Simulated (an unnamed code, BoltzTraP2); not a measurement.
**Carriers in NaCuI2 (invented, alpha-NaFeO2 type)**

Wanted: the gap, valleys, effective masses and constant-relaxation-time transport of NaCuI2 (invented, alpha-NaFeO2 type).

Program: the unnamed code. Level of theory: DFT PBE, scalar-relativistic, plane waves, PAW. Results are calculated unless marked as measured.

## 1. The structure

It takes space group R-3m (No. 166, trigonal). Conventional cell: a = 4.377 Å, b = 4.377 Å, c = 21.443 Å, α = 90.00°, β = 90.00°, γ = 120.00°. Nearest to Na lie 6 I at 3.09 Å. Nearest to Cu lie 6 I at 3.09 Å. Nearest to I lie 3 Na at 3.09 Å and 3 Cu at 3.09 Å. Farther neighbours and most contacts between anions are not listed.

## 2. A first look on a coarse mesh

A cheap first run: it tells metal from semiconductor and sets the mesh and the occupations of what follows.

File input.yaml:

```yaml
crystal:
  lattice:
    - [2.188495, 1.263528, 7.147596]
    - [-2.188495, 1.263528, 7.147596]
    - [0.0, -2.527057, 7.147596]
  atoms:
    - { symbol: Na, position: [1.0, 0.0, 0.0] }
    - { symbol: Cu, position: [0.5, 0.5, 0.5] }
    - { symbol: I, position: [0.25, 0.25, 0.25] }
    - { symbol: I, position: [0.75, 0.75, 0.75] }
kpoints:
  mp_grid: { grid: [6, 6, 6] }
hamiltonian:
  xc: pbe
scf:
  occupations: { method: gaussian, width: 0.1 }
output:
  forces: true
  stress: true
  eigenvalues: true
```

Command:

```console
$ dft run input.yaml --threads 2 --pin off --max-ram 5120MiB --backend cpu --events-out ev --progress --plain --runs-dir out
```

Numbers of over 12 decimals in the logs are rounded to 6 here.

Output:

```text
basis.fft_grid_basis auto: the FFT boxes are laid along the combinations [[1, 0, -1], [0, 1, -1], [0, 0, 1]] of the cell's own vectors, 4.377, 4.377 and 7.581 Å long. The dense box has 30×30×54 points. Along the cell's own vectors, as sized, it would have 54×54×54, 3.24 times as many. Of the 12 symmetry operations that the crystal satisfies within crystal.symmetry.tolerance (time reversal apart; of a slab, those that [...]
Engine: dft, x86_64-unknown-linux-gnu
Pseudopotentials: kind: paw
Pseudopotential: Na, paw, valence charge 9, recommended cutoff 420 eV (normal), Na.paw
Pseudopotential: Cu, paw, valence charge 19, recommended cutoff 420 eV (normal), Cu.paw
Pseudopotential: I, paw, valence charge 17, recommended cutoff 420 eV (normal), I.paw
Functional definition: PBE
  parameter kappa = 0.804
  parameter beta = 0.066725
  exchange = pbe_x(kappa = kappa, mu = beta*pi^2/3)
  correlation = pbe_c(beta = beta)
Crystal: 4 atoms, lattice volume = 118.588 Å³
Basis set: ecut = 420 eV, 2309 PW (Γ), FFT grids on a1−a3, a2−a3, a3, exchange–correlation on 60×60×108 points (8 copies of the dense FFT grid, shifted against one another)
Bands: 38, of which v1, the nominal top of the filled ones, is band 31 counted from 1 (30 counted from 0)
Symmetry: 12 space group operations
Space group: R-3m (ITA 166), of the structure as read, at distance tolerance 4.9e-5 Å
k-points: 32 of 216
Non-local potential: Na, projectors of the file, l = 0: 3, l = 1: 2, l = 2: 1
Non-local potential: Cu, projectors of the file, l = 0: 3, l = 1: 2, l = 2: 3, l = 3: 1
Non-local potential: I, projectors of the file, l = 0: 2, l = 1: 2, l = 2: 2, l = 3: 2
PAW form: soft (Blöchl's): semilocal exchange-correlation on the pseudo side does not see the compensation charge
PAW one-centre angular grid: Na, 110 points (default); XC on 64 Gauss nodes
PAW one-centre angular grid: Cu, 590 points (default); XC on 64 Gauss nodes
PAW one-centre angular grid: I, 590 points (default); XC on 64 Gauss nodes
Initial density: superposition of atomic densities (neutral atoms: chi_scale 0, normalization atom), corrected by the library's trained network
Initial wavefunctions: pseudopotential atomic-orbital guess
Functional: x = pbe(κ = 0.804, μ = 0.219515), c = pbe(β = 0.066725)
SCF iter   1: F=—  HF=-23139.345528 eV  |F-HF|=—  |Δ(HF+E_count)|=         —  Δρ=2.22e-3  dr2=8.15e-3  ethr=1.77e-3  ⟨swp⟩=8.5  Hψ=5437  notcnv=0  defer=5
preconditioner: auto → Resta (q_TF=auto, 2.449 Å⁻¹)  ε∞=5.0  [insulator: Δε(μ)=1.465 eV  Ē_g=8.726 eV  σ=0.100 eV  W_gap=1.00  n_scr=28 (ndim 8)  ℏωp=17.4 eV  f_vac=0.058  D(μ)=0.00/eV (n_scr^D=0)  ε∞_Penn≈5.0]
SCF iter   2: F=—  HF=-23139.344352 eV  |F-HF|=—  |Δ(HF+E_count)|=   1.18e-3  Δρ=1.69e-3  dr2=1.70e-3  ethr=1.31e-5  ⟨swp⟩=2.1  Hψ=2215  notcnv=0  defer=7
SCF iter   3: F=—  HF=-23139.343729 eV  |F-HF|=—  |Δ(HF+E_count)|=   6.24e-4  Δρ=6.26e-4  dr2=8.67e-4  ethr=2.74e-6  ⟨swp⟩=2.0  Hψ=2151  notcnv=0
automatic band count: iteration 3 solves 37 bands in place of 38: the levels show a gap, and the empty bands left out lie too high to hold charge; the band table lists the bands solved (type scf.n_extra_bands for more)
SCF iter   4: F=—  HF=-23139.343568 eV  |F-HF|=—  |Δ(HF+E_count)|=   1.60e-4  Δρ=2.05e-4  dr2=1.12e-4  ethr=1.40e-6  ⟨swp⟩=2.0  Hψ=1332  notcnv=0
SCF iter   5: F=—  HF=-23139.343568 eV  |F-HF|=—  |Δ(HF+E_count)|=   3.37e-8  Δρ=6.32e-5  dr2=5.53e-6  ethr=1.81e-7  ⟨swp⟩=2.0  Hψ=1511  notcnv=0
SCF iter   6: F=—  HF=-23139.343594 eV  |F-HF|=—  |Δ(HF+E_count)|=   2.61e-5  Δρ=1.54e-5  dr2=6.23e-7  ethr=8.93e-9  ⟨swp⟩=2.0  Hψ=1575  notcnv=0
SCF iter   7: F=-23139.343594 eV  HF=-23139.343594 eV  |F-HF|=3.61e-9  |Δ(HF+E_count)|=   1.29e-7  Δρ=5.85e-6  dr2=4.31e-8  ethr=1.61e-10  ⟨swp⟩=9.1  Hψ=5670  notcnv=0
SCF 1 converged in 7 iterations: F = -23139.343594 eV  dr2 = 4.31e-8
  greatest PAW one-centre occupation: 1.000 electrons in one spin orbital (limit 2), on the Cu atom at site 1 (counted from 0), in its partial waves of l = 0
SCF converged after 7 iterations
Free energy (F): -23139.343594 eV
Harris-Foulkes:  -23139.343594 eV  (|F-HF|=3.61e-9)
Internal energy: -23139.343594 eV  (E = F + TS)
E sigma→0 (E₀):  -23139.343594 eV
Fermi energy:    6.842568 eV
--- Per-component energies (eV) ---
  E_band       = -1466.402469
  E_kinetic    = 798.252626
  E_local      = -10856.452978  (includes V_loc(G=0)·N_el)
  E_nonlocal   = 347.442209
  E_hartree    = 5013.303478
  E_xc         = -380.414239
  E_vxc        = -417.122623  (∫ρ·V_xc dr)
  E_paw        = -11580.330747  (= ΣΔE_a)
  E_vpaw       = -1365.118980  (= ΣTr[D̂ρ^β])
  E_aug_tail   = 0.000182  (compensation charges beyond the density's cutoff)
  E_ewald      = -6481.144125
  E_smearing   = -0.000000  (= −TS)
  E_closure    = -0.000000  (closes the sum)
  Σ components = -23139.343594   (vs F -23139.343594, Δ=0.00e0)
--- Forces (eV/Å), atoms counted from 1 ---
  atom   1  Na    -0.00000000    -0.00000000     0.00000000
  atom   2  Cu    -0.00000000     0.00000000    -0.00000000
  atom   3  I     -0.00000000     0.00000002    -0.92839249
  atom   4  I      0.00000000    -0.00000002     0.92839249
  max |Σ_I F_I| component: 1.11e-16 eV/Å
--- Stress (GPa, compression-positive) ---
       -0.685506       0.000000       0.000000
        0.000000      -0.685506       0.000000
        0.000000       0.000000      -1.212281
  P = ⅓ Tr σ = -0.8611 GPa (-8.611 kbar)
--- Band table (eV; the first three rows and the last of 32) ---
  k-point 0: bands = [... 27 lower, 5.4469, 5.4774, 6.0263, 6.0263, 7.6119, 9.7833, 11.7450, 11.7450, ... 2 higher]
  k-point 1: bands = [... 27 lower, 5.5397, 5.5490, 5.9313, 5.9690, 8.4378, 10.4030, 11.0389, 12.1647, ... 2 higher]
  k-point 2: bands = [... 27 lower, 5.5545, 5.5900, 5.9008, 5.9325, 8.5776, 10.4121, 11.6240, 12.2579, ... 2 higher]
  k-point 31: bands = [... 27 lower, 5.4474, 5.4794, 6.1134, 6.1134, 8.9201, 9.8087, 12.0801, 12.0801, ... 2 higher]
```

Elapsed: 4.6 s, on 2 threads of Intel Xeon Platinum 8488C (Sapphire Rapids), shared host; peak memory 0.48 GiB.

In the SCF lines HF is the Harris–Foulkes energy and dr2 the Hartree energy of the density residual, in eV; the loop may stop once dr2 is under the threshold and the program's other checks hold. Hψ counts applications of the Hamiltonian.

Numbers from this step:

| Property | Result |
| --- | --- |
| free energy | -23139.3436 eV |
| pressure | -0.8611 GPa |
| energy per atom | -5784.8359 eV |
| volume per atom | 29.65 Å³ |
| VBM k | 0, -0.5, -0.5 |
| CBM k | 0, -0.5, -0.5 |
| gap on the ground-state mesh | 1.411 eV |
| direct gap on the ground-state mesh | 1.411 eV |

Force by atom:

```csv
atom,x (eV/Å),y (eV/Å),z (eV/Å),size
Na1,0.000,0.000,0.000,0.000
Cu2,0.000,0.000,0.000,0.000
I3,0.000,0.000,-0.928,0.928
I4,0.000,0.000,0.928,0.928
```

The cell starts near rest (-0.9 GPa), and the mesh shows a gap of 1.41 eV.

## 3. Rough relaxation

The start is far from rest, so a rough relaxation on the coarse mesh comes first.

input.yaml, as its differences from that of step 2:

```diff
@@ -20 +20,6 @@
   eigenvalues: true
+relax:
+  adjacent_minimum: "off"
+  f_tol: 0.05
+  max_steps: 80
+  cell: { stress_tol: 0.5 }
```

Output:

```text
[...]
Crystal: 4 atoms, lattice volume = 118.588 Å³
Basis set: ecut = 420 eV, 2309 PW (Γ), FFT grids on a1−a3, a2−a3, a3, exchange–correlation on 60×60×108 points (8 copies of the dense FFT grid, shifted against one another)
Bands: 38, of which v1, the nominal top of the filled ones, is band 31 counted from 1 (30 counted from 0)
Symmetry: 12 space group operations
[...]
k-points: 32 of 216
[...]
SCF iter   1: F=—  HF=-23139.345528 eV  |F-HF|=—  |Δ(HF+E_count)|=         —  Δρ=2.22e-3  dr2=8.15e-3  ethr=1.77e-3  ⟨swp⟩=8.5  Hψ=5437  notcnv=0  defer=5
[...]
SCF iter   7: F=-23139.343594 eV  HF=-23139.343594 eV  |F-HF|=3.68e-9  |Δ(HF+E_count)|=   1.29e-7  Δρ=5.84e-6  dr2=4.28e-8  ethr=1.61e-10  ⟨swp⟩=10.8  Hψ=6183  notcnv=0
SCF 1 converged in 7 iterations: F = -23139.343594 eV  dr2 = 4.28e-8
[...]
relax step   1: F+E_penalty+E_count = -23139.34359446 eV  Δ(F+E_penalty+E_count) = +0.000e0 eV  max|allowed force component| = 9.284e-1 eV/Å  Δτ_max = 0.0000 Å  P = -0.861 GPa  Ω = 118.588 Å³  (7 SCF iters, dr2 threshold 1.00e-7 eV, accepted)
Crystal: 4 atoms, lattice volume = 116.585 Å³
Basis set: ecut = 420 eV, 2297 PW (Γ), FFT grids on a1−a3, a2−a3, a3, exchange–correlation on 60×60×108 points (8 copies of the dense FFT grid, shifted against one another)
[...]
iter 1 solved again at ethr=2.37e-4 eV; its pass at ethr=3.10e-3 eV (dr2=1.47e-1 eV) is discarded
[...]
SCF iter   8: F=-23139.582335 eV  HF=-23139.582335 eV  |F-HF|=5.54e-9  |Δ(HF+E_count)|=   1.45e-7  Δρ=7.05e-6  dr2=3.56e-8  ethr=6.45e-10  ⟨swp⟩=5.8  Hψ=4975  notcnv=0
SCF 2 converged in 8 iterations: F = -23139.582335 eV  dr2 = 3.56e-8
relax step   2: F+E_penalty+E_count = -23139.58233544 eV  Δ(F+E_penalty+E_count) = -2.387e-1 eV  max|allowed force component| = 2.083e-1 eV/Å  Δτ_max = 0.1950 Å  P = -0.569 GPa  Ω = 116.585 Å³  energy of the carried Pulay correction = +3.436e-4 eV  (8 SCF iters, dr2 threshold 4.00e-7 eV, accepted)
Crystal: 4 atoms, lattice volume = 114.526 Å³
Basis set: ecut = 420 eV, 2237 PW (Γ), FFT grids on a1−a3, a2−a3, a3, exchange–correlation on 60×60×108 points (8 copies of the dense FFT grid, shifted against one another)
[...]
SCF iter   7: F=-23139.599442 eV  HF=-23139.599442 eV  |F-HF|=6.08e-8  |Δ(HF+E_count)|=   4.46e-7  Δρ=1.14e-5  dr2=1.56e-7  ethr=6.45e-10  ⟨swp⟩=5.8  Hψ=6322  notcnv=0
SCF 3 converged in 7 iterations: F = -23139.599442 eV  dr2 = 1.56e-7
relax step   3: F+E_penalty+E_count = -23139.59944229 eV  Δ(F+E_penalty+E_count) = -1.711e-2 eV  max|allowed force component| = 8.863e-2 eV/Å  Δτ_max = 0.0644 Å  P = +0.114 GPa  Ω = 114.526 Å³  energy of the carried Pulay correction = +7.030e-4 eV  (7 SCF iters, dr2 threshold 4.00e-7 eV, accepted)
[...]
relax step   4: F+E_penalty+E_count = -23139.60215534 eV  Δ(F+E_penalty+E_count) = -2.713e-3 eV  max|allowed force component| = 9.715e-3 eV/Å  Δτ_max = 0.0135 Å  P = -0.000 GPa  Ω = 114.725 Å³  energy of the carried Pulay correction = +6.679e-4 eV  (6 SCF iters, dr2 threshold 4.00e-7 eV, accepted)
[...]
SCF iter   5: F=-23139.601403 eV  HF=-23139.601403 eV  |F-HF|=9.79e-8  |Δ(HF+E_count)|=   6.73e-8  Δρ=2.38e-6  dr2=1.50e-9  ethr=6.45e-12  ⟨swp⟩=7.1  Hψ=5394  notcnv=0
SCF 5 converged in 5 iterations: F = -23139.601403 eV  dr2 = 1.50e-9
relax step   5: F+E_penalty+E_count = -23139.60140280 eV  Δ(F+E_penalty+E_count) = +7.525e-4 eV  max|allowed force component| = 9.807e-3 eV/Å  Δτ_max = 0.0000 Å  P = +0.004 GPa  Ω = 114.725 Å³  stress off target by 1.42e-1 GPa  SCF on the basis re-selected at this cell (its energy is not comparable with the rows above)  (5 SCF iters)
basis re-selected at this cell: Δ(F+E_penalty+E_count) = +7.525e-4 eV, ΔP = +0.004 GPa vs the last step (what re-selecting the basis moved, of the pressure what is left beyond the Pulay correction that the steps carried, after the strain that the cell walked since its last selection, with what the two solves' SCF thresholds leave and, on support functions, any second-order correction that the steps lacked; it is no m [...]
SCF converged after 5 iterations
Free energy (F): -23139.601403 eV
[...]
Internal energy: -23139.601403 eV  (E = F + TS)
E sigma→0 (E₀):  -23139.601403 eV
Fermi energy:    7.567047 eV
[...]
--- Forces (eV/Å), atoms counted from 1 ---
  atom   1  Na     0.00000000     0.00000000    -0.00000000
  atom   2  Cu    -0.00000000     0.00000000     0.00000000
  atom   3  I      0.00000000    -0.00000000     0.00980653
  atom   4  I      0.00000000     0.00000000    -0.00980653
  max |Σ_I F_I| component: 1.73e-18 eV/Å
--- Stress (GPa, compression-positive) ---
       -0.064708       0.000000      -0.000000
        0.000000      -0.064708      -0.000000
       -0.000000      -0.000000       0.141546
  P = ⅓ Tr σ = 0.0040 GPa (0.040 kbar)
--- Band table (eV; the first three rows and the last of 32) ---
  k-point 0: bands = [... 27 lower, 5.7717, 5.8812, 6.7634, 6.7634, 8.3625, 10.2203, 12.1195, 12.1195, ... 3 higher]
  k-point 1: bands = [... 27 lower, 5.9202, 5.9642, 6.4495, 6.6854, 9.3780, 10.6319, 11.4333, 12.6586, ... 3 higher]
  k-point 2: bands = [... 27 lower, 5.9087, 5.9600, 6.4080, 6.6409, 9.3700, 10.8578, 12.1190, 12.1902, ... 3 higher]
  k-point 31: bands = [... 27 lower, 5.7723, 5.8984, 6.8138, 6.8138, 9.6463, 10.3105, 11.8994, 12.3176, ... 3 higher]
--- Relaxed structure (4 steps of the walk, 4 accepted, 1 SCFs on fresh bases) ---
  F+E_penalty+E_count = -23139.60140280 eV   max|allowed force component| = 9.807e-3 eV/Å   (the final SCF, on the basis selected at the relaxed cell)
  cell:  # Å, volume = 114.7255 Å³
    - [2.148436, 1.240400, 7.175039]
    - [-2.148436, 1.240400, 7.175039]
    - [0, -2.480801, 7.175039]
  atoms:
    - { symbol: Na, position: [1.0, 5.551115123125783e-17, 0.0] }
    - { symbol: Cu, position: [0.500000, 0.500000, 0.5] }
    - { symbol: I, position: [0.238535, 0.238535, 0.238535] }
    - { symbol: I, position: [0.761465, 0.761465, 0.761465] }
```

Wall time 23 s (2 threads); peak memory 0.54 GiB.

The steps of the relaxation:

```
step  energy less that of the first step (eV)  largest force component (eV/Å)  pressure (GPa)  volume (Å³)
   1                                   0.0000                          0.9284           -0.86       118.59
   2                                  -0.2387                          0.2083           -0.57       116.59
   3                                  -0.2558                          0.0886            0.11       114.53
   4                                  -0.2586                          0.0097            0.00       114.73
  5*                                  -0.2578                          0.0098            0.00       114.73
```

Relaxation steps marked * repeat the geometry before them on a plane-wave basis chosen anew for their cell, so energy and pressure can jump there.

The run keeps the 12 symmetry operations that it works with, so distortions that break them were not tested.

```csv
"conventional cell, symmetrised",before,after,change
a (Å),4.377,4.297,-1.8 %
b (Å),4.377,4.297,-1.8 %
c (Å),21.443,21.525,+0.4 %
volume (Å³/atom),29.65,28.68,-3.3 %
```

The atoms that moved most (Å, as changes of fractional coordinates times the final cell):

```csv
atom,dx,dy,dz,length
I4,0.000,0.000,0.247,0.247
I3,0.000,0.000,-0.247,0.247
```

Final coordinates:

```xyz
4
Lattice="2.1484 1.2404 7.1750 -2.1484 1.2404 7.1750 0.0000 -2.4808 7.1750" Properties=species:S:1:pos:R:3 pbc="T T T"
Na    2.1484    1.2404    7.1750
Cu    0.0000    0.0000   10.7626
I     0.0000    0.0000    5.1345
I     0.0000    0.0000   16.3906
```

This step gave:

```yaml
free_energy: -23139.6014 eV
pressure: 0.004043 GPa
energy_per_atom: -5784.9004 eV
volume_per_atom: 28.68 Å³
vbm_k: -0.5, -0.5, -0.5
gap_on_the_ground_state_mesh: 1.507 eV
direct_gap_on_the_ground_state_mesh: 1.579 eV
```

The relaxation ends with a largest force component of 0.0098 eV/Å and a pressure of 0.00 GPa.

[end of part 1 of 3]

[Launcher and loader lines and one remark on files are left out of these logs.]

[Logs are printed without paths, hosts, clocks, repeated set-up lines and the standing remarks that a program may print on its own settings, such as how far it seeks lower states.]

[Hosts, paths, dates, database ids (printed as entryN), source tags and the programs' standing remarks are cut or masked in the printed files.]
